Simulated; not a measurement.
# Calculated records

```json
{"subject": "Work function of Pd(111): what the settings cost and change", "lattice_ang": [[2.7506, 0.0, 0.0], [1.3753, 2.3821, 0.0], [0.0, 0.0, 31.4754]], "atoms": [["Pd", 0.0, 0.0, 0.2859], ["Pd", 0.3333, 0.3333, 0.3573], ["Pd", 0.6667, 0.6667, 0.4286], ["Pd", 0.0, 0.0, 0.5], ["Pd", 0.3333, 0.3333, 0.5714], ["Pd", 0.6667, 0.6667, 0.6427], ["Pd", 0.0, 0.0, 0.7141]], "method": "plane-wave DFT, PBE, built-in PAW (and 8 further levels or steps)", "program": "unnamed code", "settings_of_one_run": "metal Pd, face 111, setting PBE, built-in PAW (420 eV)", "cost": "11 runs, 23 min in all on 4 threads of Arm Neoverse N1, shared host (the runs of this entry)", "notes": "The program’s warnings: xc potential rough in thin density. The ladder’s slabs use the tabulated experimental lattice constant (two decimals; a low-temperature value for the alkali metals).", "results": {"work_function_pbe_dft_paw_420_ev": "5.220 eV", "work_function_lda_dft_paw_420_ev": "5.642 eV", "work_function_rpbe_dft_paw_420_ev": "5.029 eV", "work_function_r2scan_dft_paw_500_ev": "5.218 eV", "work_function_lda_norm_conserving_1116_ev": "5.647 eV", "work_function_pbe_all_layers_relaxed": "5.244 eV", "work_function_pbe_with_spin_orbit_coupling_420_ev": "5.211 eV"}}
```

```json
{"subject": "Work function of Cu(111): what the settings cost and change", "lattice_ang": [[2.5527, 0.0, 0.0], [1.2763, 2.2107, 0.0], [0.0, 0.0, 30.5054]], "atoms": [["Cu", 0.0, 0.0, 0.295], ["Cu", 0.3333, 0.3333, 0.3634], ["Cu", 0.6667, 0.6667, 0.4317], ["Cu", 0.0, 0.0, 0.5], ["Cu", 0.3333, 0.3333, 0.5683], ["Cu", 0.6667, 0.6667, 0.6366], ["Cu", 0.0, 0.0, 0.705]], "method": "plane-wave DFT, PBE, built-in PAW (and 7 further levels or steps)", "program": "unnamed code", "settings_of_one_run": "metal Cu, face 111, setting PBE, built-in PAW (420 eV)", "cost": "10 runs, 18 min in all on 4 threads of Arm Neoverse N1, shared host (the runs of this entry)", "notes": "The program’s warnings: xc potential rough in thin density. The ladder’s slabs use the tabulated experimental lattice constant (two decimals; a low-temperature value for the alkali metals).", "results": {"work_function_pbe_dft_paw_420_ev": "4.815 eV", "work_function_lda_dft_paw_420_ev": "5.172 eV", "work_function_rpbe_dft_paw_420_ev": "4.645 eV", "work_function_r2scan_dft_paw_500_ev": "4.848 eV", "work_function_lda_norm_conserving_1252_ev": "5.193 eV", "work_function_pbe_all_layers_relaxed": "4.817 eV"}}
```

[Logs are printed without paths, hosts, clocks, repeated set-up lines and the standing remarks that a program may print on its own settings, such as how far it seeks lower states.]

[Hosts, paths, dates, database ids (printed as entryN), source tags and the programs' standing remarks are cut or masked in the printed files.]

[Maps of the electrostatic potential energy from the program leave out the sawtooth potential of an applied field or a dipole correction, so their vacuum need not be flat; planar profiles and work functions include it.]
